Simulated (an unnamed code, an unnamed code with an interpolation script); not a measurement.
**Settings in Wannier-interpolated G0W0: Ta2O5 (Pm)**

How do the Wannier model and the GW settings move the interpolated bands of Ta2O5 (Pm)?

Program: the unnamed code. Level of theory: maximally localised Wannier functions, LDA, plane waves, PAW. Results are calculated unless marked as measured.

## 1. Starting point

The structure is monoclinic, space group Pm (No. 6). Conventional cell: a = 6.227 Å, b = 3.875 Å, c = 7.425 Å, α = 90.00°, β = 90.00°, γ = 90.00°. Ta has 6 O at 1.94 to 2.03 Å nearest. Nearest to Ta lie 5 O at 1.93 to 2.16 Å. Nearest to Ta lie 7 O at 1.94 to 2.51 Å. O has 2 Ta at 1.94 Å nearest. O has 2 Ta at 1.94 Å nearest. Farther neighbours and most contacts between anions are not listed.

The cell and positions are those that the Materials Project relaxed with its own functionals (PBE, PBE+U or r2SCAN), kept fixed. Spin-orbit coupling is left out unless a step names it. The default PAW set here is soft_2. Its files were made with PBE.

## 2. Wannier model on 8×8×4

input.yaml reads:

```yaml
crystal:
  lattice:
    - [6.2273640003, 0.0, 0.0]
    - [0.0, 3.875383, 0.0]
    - [-0.0001327687, 0.0, 7.4248739991]
  atoms:
    - { symbol: Ta, position: [0.002232, 0.0, 0.000283] }
    - { symbol: Ta, position: [0.002759, 0.0, 0.50068] }
    - { symbol: Ta, position: [0.534189, 0.0, 0.250328] }
    - { symbol: Ta, position: [0.470802, 0.0, 0.750313] }
    - { symbol: O, position: [0.008574, 0.5, 0.001155] }
    - { symbol: O, position: [0.008883, 0.5, 0.499089] }
    - { symbol: O, position: [0.56989, 0.5, 0.250488] }
    - { symbol: O, position: [0.441352, 0.5, 0.750515] }
    - { symbol: O, position: [0.318765, 0.0, 0.063494] }
    - { symbol: O, position: [0.880461, 0.0, 0.250437] }
    - { symbol: O, position: [0.695155, 0.0, 0.568296] }
    - { symbol: O, position: [0.320253, 0.0, 0.438689] }
    - { symbol: O, position: [0.127957, 0.0, 0.750441] }
    - { symbol: O, position: [0.693729, 0.0, 0.933793] }
kpoints:
  mp_grid: { grid: [4, 4, 2] }
hamiltonian:
  xc: lda
scf:
  occupations: { method: fixed }
  n_extra_bands: 95
output:
  wannier:
    kmesh: [8, 8, 4]
    projections: [{ species: O, l: p, shell: 2 }, { species: Ta, l: d, shell: 5 }]
    minimise: true
    write_hr: true
    seedname: w
    conv_tol: 1.0e-06
    max_iter: 20000
    stability_check: false
    disentanglement:
      window: [1.12, 19.03]
      frozen_window: [1.12, 12.78]
      conv_tol: 1.0e-08
```

Command:

```
> dft run input.yaml --threads 16 --pin off --max-ram 64512MiB --backend cuda --events-out ev --progress --plain --runs-dir out --devices 1 --max-vram 78GiB
```

Numbers of over 12 decimals in the logs are rounded to 6 here.

Output:

```text
scf.n_extra_bands = 95 over 56 filled bands (N_el = 112.0): the run solves 151 bands
GPUs: using 1 of 1 available (devices: 1).
Engine: dft, aarch64-unknown-linux-gnu
Pseudopotentials: kind: paw
Pseudopotential: Ta, paw, valence charge 13, recommended cutoff 420 eV (normal), Ta.paw
Pseudopotential: O, paw, valence charge 6, recommended cutoff 420 eV (normal), O.paw
Functional definition: SPW92
  exchange = slater_x
  correlation = pw_c
concurrent solve slots: 9 of 16 are kept, ahead of what memory takes: no pass of the eigensolver takes more rounds on 9
[...]
Crystal: 14 atoms, lattice volume = 179.188 Å³
Basis set: ecut = 420 eV, 3509 PW (Γ)
Bands: 151, of which v1, the nominal top of the filled ones, is band 56 counted from 1 (55 counted from 0)
Symmetry: 2 space group operations
Space group: Pm (ITA 6), of the structure as read, at distance tolerance 5.6e-5 Å
k-points: 18 of 32 (time reversal used)
Non-local potential: Ta, projectors of the file, l = 0: 3, l = 1: 2, l = 2: 2, l = 3: 1
Non-local potential: O, projectors of the file, l = 0: 2, l = 1: 2, l = 2: 1
PAW form: soft (Blöchl's): semilocal exchange-correlation on the pseudo side does not see the compensation charge
PAW frozen core: Ta, regenerated for the run's functional, and the local potential with it (the file was generated under x = pbe(κ = 0.804, μ = 0.219515), c = pbe(β = 0.066725))
PAW frozen core: O, regenerated for the run's functional, and the local potential with it (the file was generated under x = pbe(κ = 0.804, μ = 0.219515), c = pbe(β = 0.066725))
PAW one-centre angular grid: Ta, 590 points (default); XC on 64 Gauss nodes
PAW one-centre angular grid: O, 110 points (default); XC on 64 Gauss nodes
Initial density: superposition of atomic densities (neutral atoms: chi_scale 0, normalization atom), corrected by the library's trained network
Initial wavefunctions: pseudopotential atomic-orbital guess
[...]
Functional: x = slater, c = lda
SCF iter   1: F=—  HF=-44297.437408 eV  |F-HF|=—  |Δ(HF+E_count)|=         —  Δρ=2.10e-2  dr2=7.58e-1  ethr=1.77e-3  ⟨swp⟩=4.0  Hψ=9462  notcnv=0  defer=1624
preconditioner: auto → Resta (q_TF=auto, 2.523 Å⁻¹)  ε∞=2.0  [insulator: Δε(μ)=1.520 eV  Ē_g=25.437 eV  n_scr=42 (ndim 8)  ℏωp=24.8 eV  f_vac=0.093  ε∞_Penn≈2.0]
SCF iter   2: F=—  HF=-44297.315074 eV  |F-HF|=—  |Δ(HF+E_count)|=   1.22e-1  Δρ=1.19e-2  dr2=1.99e-1  ethr=6.77e-4  ⟨swp⟩=2.3  Hψ=3444  notcnv=0  defer=1672
SCF iter   3: F=—  HF=-44297.267406 eV  |F-HF|=—  |Δ(HF+E_count)|=   4.77e-2  Δρ=2.55e-3  dr2=6.85e-3  ethr=1.78e-4  ⟨swp⟩=2.0  Hψ=1781  notcnv=0  defer=1674
SCF iter   4: F=—  HF=-44297.266480 eV  |F-HF|=—  |Δ(HF+E_count)|=   9.25e-4  Δρ=1.48e-3  dr2=3.60e-3  ethr=6.11e-6  ⟨swp⟩=2.0  Hψ=1968  notcnv=0  defer=1674
SCF iter   5: F=—  HF=-44297.265907 eV  |F-HF|=—  |Δ(HF+E_count)|=   5.74e-4  Δρ=2.28e-4  dr2=8.89e-5  ethr=3.22e-6  ⟨swp⟩=2.0  Hψ=1855  notcnv=0  defer=1669
SCF iter   6: F=—  HF=-44297.265161 eV  |F-HF|=—  |Δ(HF+E_count)|=   7.46e-4  Δρ=9.51e-5  dr2=1.41e-5  ethr=7.94e-8  ⟨swp⟩=1.1  Hψ=2679  notcnv=0  defer=1598
[...]
SCF iter   8: F=—  HF=-44297.265162 eV  |F-HF|=—  |Δ(HF+E_count)|=   6.31e-7  Δρ=1.83e-5  dr2=5.70e-7  ethr=3.75e-9  ⟨swp⟩=2.0  Hψ=1716  notcnv=0  defer=1598
SCF iter   9: F=—  HF=-44297.265162 eV  |F-HF|=—  |Δ(HF+E_count)|=   1.07e-7  Δρ=8.71e-6  dr2=1.53e-7  ethr=8.93e-11  ⟨swp⟩=13.6  Hψ=20022  notcnv=0
SCF iter  10: F=-44297.265162 eV  HF=-44297.265162 eV  |F-HF|=2.50e-8  |Δ(HF+E_count)|=   1.30e-8  Δρ=4.17e-6  dr2=3.10e-8  ethr=8.93e-11  ⟨swp⟩=2.0  Hψ=3788  notcnv=0
SCF 1 converged in 10 iterations: F = -44297.265162 eV  dr2 = 3.10e-8
[...]
concurrent solve slots: 9 of 16 are kept, ahead of what memory takes: no pass of the eigensolver takes more rounds on 9
[...]
NSCF: frozen V_eff on 18 k-points
[...]
SCF converged after 10 iterations
[...]
k-point 1: bands = [... 52 lower, 6.9550, 6.9938, 7.0678, 7.0898, 10.1792, 10.1880, 11.0919, 11.1179, ... 3 higher]
  k-point 2: bands = [... 52 lower, 7.0130, 7.2694, 7.3267, 7.4345, 11.0089, 11.1067, 11.4446, 11.4466, ... 3 higher]
  k-point 17: bands = [... 52 lower, 7.2068, 7.2096, 7.5984, 7.6138, 10.9901, 11.1187, 12.5701, 12.6556, ... 3 higher]
```

The job ended after 11 s (1 × NVIDIA GB200 (shared by 2 runs) with 16 threads of Arm Neoverse V2, shared host; peak memory 1.9 GiB).

In the SCF lines HF is the Harris–Foulkes energy and dr2 the Hartree energy of the density residual, in eV; the loop may stop once dr2 is under the threshold and the program's other checks hold. Hψ counts applications of the Hamiltonian.

The run ended with an error after its SCF cycle had converged; no result of it is taken.

## 3. Wannier model on 8×8×4

Localised functions give a small Hamiltonian that interpolates between mesh points at no cost.

Edit input.yaml of step 2 so:

```diff
@@ -38,4 +38,4 @@
     disentanglement:
-      window: [1.12, 19.03]
-      frozen_window: [1.12, 12.78]
+      window: [1.12, 19.71]
+      frozen_window: [1.12, 13.58]
       conv_tol: 1.0e-08
```

Output:

```text
[...]
GPUs: using 1 of 1 available (devices: 1).
[...]
Crystal: 14 atoms, lattice volume = 179.188 Å³
Basis set: ecut = 420 eV, 3509 PW (Γ)
Bands: 151, of which v1, the nominal top of the filled ones, is band 56 counted from 1 (55 counted from 0)
Symmetry: 2 space group operations
[...]
k-points: 18 of 32 (time reversal used)
[...]
SCF iter   1: F=—  HF=-44297.437408 eV  |F-HF|=—  |Δ(HF+E_count)|=         —  Δρ=2.10e-2  dr2=7.58e-1  ethr=1.77e-3  ⟨swp⟩=4.0  Hψ=9462  notcnv=0  defer=1624
[...]
SCF iter   6: F=—  HF=-44297.265161 eV  |F-HF|=—  |Δ(HF+E_count)|=   7.46e-4  Δρ=9.51e-5  dr2=1.41e-5  ethr=7.94e-8  ⟨swp⟩=1.1  Hψ=2679  notcnv=0  defer=1598
[...]
SCF iter   8: F=—  HF=-44297.265162 eV  |F-HF|=—  |Δ(HF+E_count)|=   6.31e-7  Δρ=1.83e-5  dr2=5.70e-7  ethr=3.75e-9  ⟨swp⟩=2.0  Hψ=1716  notcnv=0  defer=1598
[...]
SCF iter  10: F=-44297.265162 eV  HF=-44297.265162 eV  |F-HF|=2.50e-8  |Δ(HF+E_count)|=   1.30e-8  Δρ=4.17e-6  dr2=3.10e-8  ethr=8.93e-11  ⟨swp⟩=2.0  Hψ=3788  notcnv=0
SCF 1 converged in 10 iterations: F = -44297.265162 eV  dr2 = 3.10e-8
[...]
NSCF: frozen V_eff on 18 k-points
[...]
SCF converged after 10 iterations
[...]
Wannier search: line search 300 of at most 20000: gauge-dependent spread (as the search counts it) 3.7858896 Å², largest recent change 5.4e-4 Å² against conv_tol 1.0e-6 Å², 0 stops escaped
[...]
```

It took 36 s on 1 × NVIDIA GB200 (shared by 2 runs) with 16 threads; peak memory 2 GiB.

Numbers from this step:

```
gauge-invariant spread     : 56.72 Å²
diagonal spread            : 0.2763 Å²
off-diagonal spread        : 3.223 Å²
total spread               : 60.22 Å²
least projectability       : 6.44e-5
localisation steps         : 3008
disentanglement steps      : 586
r.m.s. interpolation error : 3.02e-4 eV
r.m.s. error near the gap  : 2.37e-4 eV
```

Near the gap the model misses directly solved bands by 0.2 meV r.m.s. and by 8 meV at most in the window tested. This tests the starting bands, not the corrections carried with them.

Frozen up to 5.67 eV; above it the model need not follow the bands. Electronic bands along the path, in eV, zero at the valence-band top:

| point | band 53 | band 54 | band 55 | band 56 | band 57 | band 58 | band 59 | band 60 |
| --- | --- | --- | --- | --- | --- | --- | --- | --- |
| Γ | -0.82 | -0.78 | -0.75 | -0.67 | 1.87 | 2.49 | 2.72 | 3.09 |
| halfway | -0.90 | -0.64 | -0.58 | -0.47 | 3.10 | 3.20 | 3.54 | 3.54 |
| Z | -0.76 | -0.48 | -0.39 | 0.00 | 3.13 | 3.26 | 3.59 | 5.08 |
| halfway | -0.80 | -0.52 | -0.35 | -0.06 | 3.29 | 3.42 | 3.74 | 4.76 |
| D | -0.64 | -0.62 | -0.23 | -0.21 | 3.50 | 3.58 | 4.12 | 4.12 |
| halfway | -0.72 | -0.72 | -0.56 | -0.56 | 3.39 | 3.41 | 3.76 | 3.79 |
| B | -0.95 | -0.91 | -0.84 | -0.82 | 2.27 | 2.28 | 3.18 | 3.21 |
| halfway | -0.86 | -0.85 | -0.81 | -0.79 | 1.99 | 2.57 | 2.72 | 3.25 |
| Γ | -0.82 | -0.78 | -0.75 | -0.67 | 1.87 | 2.49 | 2.72 | 3.09 |
| halfway | -0.92 | -0.89 | -0.86 | -0.77 | 2.11 | 2.45 | 2.55 | 2.98 |
| A | -1.02 | -1.02 | -0.80 | -0.79 | 2.15 | 2.19 | 3.03 | 3.11 |
| halfway | -0.79 | -0.78 | -0.65 | -0.64 | 3.04 | 3.16 | 3.70 | 3.72 |
| E | -0.70 | -0.70 | -0.31 | -0.29 | 3.08 | 3.21 | 4.66 | 4.75 |
| halfway | -0.94 | -0.37 | -0.33 | -0.15 | 3.04 | 3.29 | 4.03 | 4.94 |
| Z | -0.76 | -0.48 | -0.39 | 0.00 | 3.13 | 3.26 | 3.59 | 5.08 |
| halfway | -1.13 | -0.37 | -0.30 | -0.07 | 2.79 | 3.25 | 3.91 | 5.06 |
| C2 | -0.72 | -0.60 | -0.26 | -0.11 | 2.61 | 3.29 | 3.82 | 5.01 |
| halfway | -0.82 | -0.68 | -0.67 | -0.58 | 2.57 | 3.25 | 3.62 | 3.70 |
| Y2 | -0.93 | -0.88 | -0.83 | -0.73 | 2.18 | 2.30 | 2.32 | 2.54 |
| halfway | -0.89 | -0.87 | -0.79 | -0.72 | 2.00 | 2.36 | 2.54 | 2.71 |
| Γ | -0.82 | -0.78 | -0.75 | -0.67 | 1.87 | 2.49 | 2.72 | 3.09 |

The same for Kohn-Sham, solved directly:

| point | band 53 | band 54 | band 55 | band 56 | band 57 | band 58 | band 59 | band 60 |
| --- | --- | --- | --- | --- | --- | --- | --- | --- |
| Γ | -0.82 | -0.78 | -0.75 | -0.67 | 1.87 | 2.49 | 2.72 | 3.09 |
| Z | -0.76 | -0.48 | -0.39 | 0.00 | 3.13 | 3.26 | 3.59 | 5.08 |
| D | -0.64 | -0.62 | -0.23 | -0.21 | 3.50 | 3.58 | 4.12 | 4.12 |
| B | -0.95 | -0.91 | -0.84 | -0.82 | 2.27 | 2.28 | 3.18 | 3.21 |
| Γ | -0.82 | -0.78 | -0.75 | -0.67 | 1.87 | 2.49 | 2.72 | 3.09 |
| A | -1.02 | -1.02 | -0.80 | -0.79 | 2.15 | 2.19 | 3.03 | 3.11 |
| E | -0.70 | -0.70 | -0.31 | -0.29 | 3.08 | 3.21 | 4.66 | 4.75 |
| Z | -0.76 | -0.48 | -0.39 | 0.00 | 3.13 | 3.26 | 3.59 | 5.08 |
| C2 | -0.72 | -0.60 | -0.26 | -0.11 | 2.61 | 3.29 | 3.82 | 5.01 |
| Y2 | -0.93 | -0.88 | -0.83 | -0.73 | 2.18 | 2.30 | 2.32 | 2.54 |
| Γ | -0.82 | -0.78 | -0.75 | -0.67 | 1.87 | 2.49 | 2.72 | 3.09 |

## 4. Wannier model on 4×4×2

Edit input.yaml of step 3 so:

```diff
@@ -29,3 +29,3 @@
   wannier:
-    kmesh: [8, 8, 4]
+    kmesh: [4, 4, 2]
     projections: [{ species: O, l: p, shell: 2 }, { species: Ta, l: d, shell: 5 }]
```

Output:

```text
[...]
GPUs: using 1 of 1 available (devices: 1).
[...]
Crystal: 14 atoms, lattice volume = 179.188 Å³
Basis set: ecut = 420 eV, 3509 PW (Γ)
Bands: 151, of which v1, the nominal top of the filled ones, is band 56 counted from 1 (55 counted from 0)
Symmetry: 2 space group operations
[...]
k-points: 18 of 32 (time reversal used)
[...]
SCF iter   1: F=—  HF=-44297.437408 eV  |F-HF|=—  |Δ(HF+E_count)|=         —  Δρ=2.10e-2  dr2=7.58e-1  ethr=1.77e-3  ⟨swp⟩=4.0  Hψ=9462  notcnv=0  defer=1624
[...]
SCF iter   6: F=—  HF=-44297.265161 eV  |F-HF|=—  |Δ(HF+E_count)|=   7.46e-4  Δρ=9.51e-5  dr2=1.41e-5  ethr=7.94e-8  ⟨swp⟩=1.1  Hψ=2679  notcnv=0  defer=1598
[...]
SCF iter   8: F=—  HF=-44297.265162 eV  |F-HF|=—  |Δ(HF+E_count)|=   6.31e-7  Δρ=1.83e-5  dr2=5.70e-7  ethr=3.75e-9  ⟨swp⟩=2.0  Hψ=1716  notcnv=0  defer=1598
[...]
SCF iter  10: F=-44297.265162 eV  HF=-44297.265162 eV  |F-HF|=2.50e-8  |Δ(HF+E_count)|=   1.30e-8  Δρ=4.17e-6  dr2=3.10e-8  ethr=8.93e-11  ⟨swp⟩=2.0  Hψ=3788  notcnv=0
SCF 1 converged in 10 iterations: F = -44297.265162 eV  dr2 = 3.10e-8
[...]
SCF converged after 10 iterations
[...]
k-point 17: bands = [... 52 lower, 7.2068, 7.2096, 7.5984, 7.6138, 10.9901, 11.1187, 12.5701, 12.6556, ... 3 higher]
[...]
WARN: <dir> 1266 periodic images of 1136 elements of H(R) lie 4.88e-4 to 1.95e-3 Å beyond their element's nearest image, near the 9.77e-4 Å window within which an element is shared among its images; whether they share it moves the interpolated H(k) by 1.5e-2 eV (Frobenius norm, root mean square over the Brillouin zone); at the model's own mesh points H(k) does not change
```

It took 5.2 s on 1 × NVIDIA GB200 (shared by 2 runs) with 16 threads; peak memory 1.4 GiB; 21 s of CPU time.

This step gave:

| Item | Value |
| --- | --- |
| gauge-invariant spread | 51.58 Å² |
| diagonal spread | 0.4052 Å² |
| off-diagonal spread | 4.255 Å² |
| total spread | 56.24 Å² |
| least projectability | 6.44e-5 |
| localisation steps | 806 |
| disentanglement steps | 106 |
| r.m.s. interpolation error | 0.003579 eV |
| r.m.s. error near the gap | 0.003139 eV |

Near the gap the model misses directly solved bands by 3.1 meV r.m.s. and by 50 meV at most in the window tested. This tests the starting bands, not the corrections carried with them.

Frozen up to 5.67 eV; above it the model need not follow the bands. The electronic bands at the labelled points (eV, zero at the valence-band top; v1 is the highest filled band, c1 the lowest empty one):

| point | v4 | v3 | v2 | v1 | c1 | c2 | c3 | c4 |
| --- | --- | --- | --- | --- | --- | --- | --- | --- |
| Γ | -0.82 | -0.78 | -0.75 | -0.67 | 1.87 | 2.49 | 2.72 | 3.09 |
| halfway | -0.90 | -0.64 | -0.58 | -0.47 | 3.10 | 3.20 | 3.54 | 3.54 |
| Z | -0.76 | -0.48 | -0.39 | 0.00 | 3.13 | 3.26 | 3.59 | 5.08 |
| halfway | -0.80 | -0.52 | -0.35 | -0.06 | 3.28 | 3.43 | 3.75 | 4.75 |
| D | -0.64 | -0.62 | -0.23 | -0.21 | 3.50 | 3.58 | 4.12 | 4.12 |
| halfway | -0.72 | -0.72 | -0.56 | -0.56 | 3.39 | 3.41 | 3.76 | 3.79 |
| B | -0.95 | -0.91 | -0.84 | -0.82 | 2.27 | 2.28 | 3.18 | 3.21 |
| halfway | -0.86 | -0.85 | -0.81 | -0.79 | 1.99 | 2.57 | 2.72 | 3.25 |
| Γ | -0.82 | -0.78 | -0.75 | -0.67 | 1.87 | 2.49 | 2.72 | 3.09 |
| halfway | -0.92 | -0.89 | -0.86 | -0.77 | 2.11 | 2.45 | 2.55 | 2.98 |
| A | -1.02 | -1.02 | -0.80 | -0.79 | 2.15 | 2.19 | 3.03 | 3.11 |
| halfway | -0.79 | -0.78 | -0.65 | -0.64 | 3.04 | 3.16 | 3.70 | 3.72 |
| E | -0.70 | -0.70 | -0.31 | -0.29 | 3.08 | 3.21 | 4.66 | 4.75 |
| halfway | -0.94 | -0.37 | -0.33 | -0.15 | 3.04 | 3.29 | 4.04 | 4.93 |
| Z | -0.76 | -0.48 | -0.39 | 0.00 | 3.13 | 3.26 | 3.59 | 5.08 |
| halfway | -1.13 | -0.37 | -0.30 | -0.07 | 2.79 | 3.25 | 3.91 | 5.06 |
| C2 | -0.72 | -0.60 | -0.26 | -0.11 | 2.61 | 3.29 | 3.82 | 5.01 |
| halfway | -0.82 | -0.68 | -0.67 | -0.58 | 2.57 | 3.25 | 3.62 | 3.70 |
| Y2 | -0.93 | -0.88 | -0.83 | -0.73 | 2.18 | 2.30 | 2.32 | 2.54 |
| halfway | -0.89 | -0.87 | -0.79 | -0.72 | 2.00 | 2.36 | 2.54 | 2.71 |
| Γ | -0.82 | -0.78 | -0.75 | -0.67 | 1.87 | 2.49 | 2.72 | 3.09 |

The same for Kohn-Sham, solved directly:

| point | v4 | v3 | v2 | v1 | c1 | c2 | c3 | c4 |
| --- | --- | --- | --- | --- | --- | --- | --- | --- |
| Γ | -0.82 | -0.78 | -0.75 | -0.67 | 1.87 | 2.49 | 2.72 | 3.09 |
| Z | -0.76 | -0.48 | -0.39 | 0.00 | 3.13 | 3.26 | 3.59 | 5.08 |
| D | -0.64 | -0.62 | -0.23 | -0.21 | 3.50 | 3.58 | 4.12 | 4.12 |
| B | -0.95 | -0.91 | -0.84 | -0.82 | 2.27 | 2.28 | 3.18 | 3.21 |
| Γ | -0.82 | -0.78 | -0.75 | -0.67 | 1.87 | 2.49 | 2.72 | 3.09 |
| A | -1.02 | -1.02 | -0.80 | -0.79 | 2.15 | 2.19 | 3.03 | 3.11 |
| E | -0.70 | -0.70 | -0.31 | -0.29 | 3.08 | 3.21 | 4.66 | 4.75 |
| Z | -0.76 | -0.48 | -0.39 | 0.00 | 3.13 | 3.26 | 3.59 | 5.08 |
| C2 | -0.72 | -0.60 | -0.26 | -0.11 | 2.61 | 3.29 | 3.82 | 5.01 |
| Y2 | -0.93 | -0.88 | -0.83 | -0.73 | 2.18 | 2.30 | 2.32 | 2.54 |
| Γ | -0.82 | -0.78 | -0.75 | -0.67 | 1.87 | 2.49 | 2.72 | 3.09 |

## 5. A faulty Wannier input

Edit input.yaml of step 4 so:

```diff
@@ -35,3 +35,3 @@
     conv_tol: 1.0e-06
-    max_iter: 20000
+    max_iter: 3
     stability_check: false
```

Output:

```text
Error: invalid value for `output.wannier.max_iter`: must be ≥ 5; got 3
```

It took 0.11 s on 16 threads; peak memory 0.053 GiB.

The input was rejected at the start.

The program's message: “Error: invalid value for `output.wannier.max_iter`: must be ≥ 5; got 3”

The fault put into this input: too few iterations.

[end of part 1 of 2]

[Paths, hosts, dates, memory and timing lines, banners, echoed tables and standing remarks are left out of the program output.]

[Logs are printed without paths, hosts, clocks, repeated set-up lines and the standing remarks that a program may print on its own settings, such as how far it seeks lower states.]

[Runs of the session that timed out or met a known fault of the program may be left out.]

[Hosts, paths, dates, database ids (printed as entryN), source tags and the programs' standing remarks are cut or masked in the printed files.]
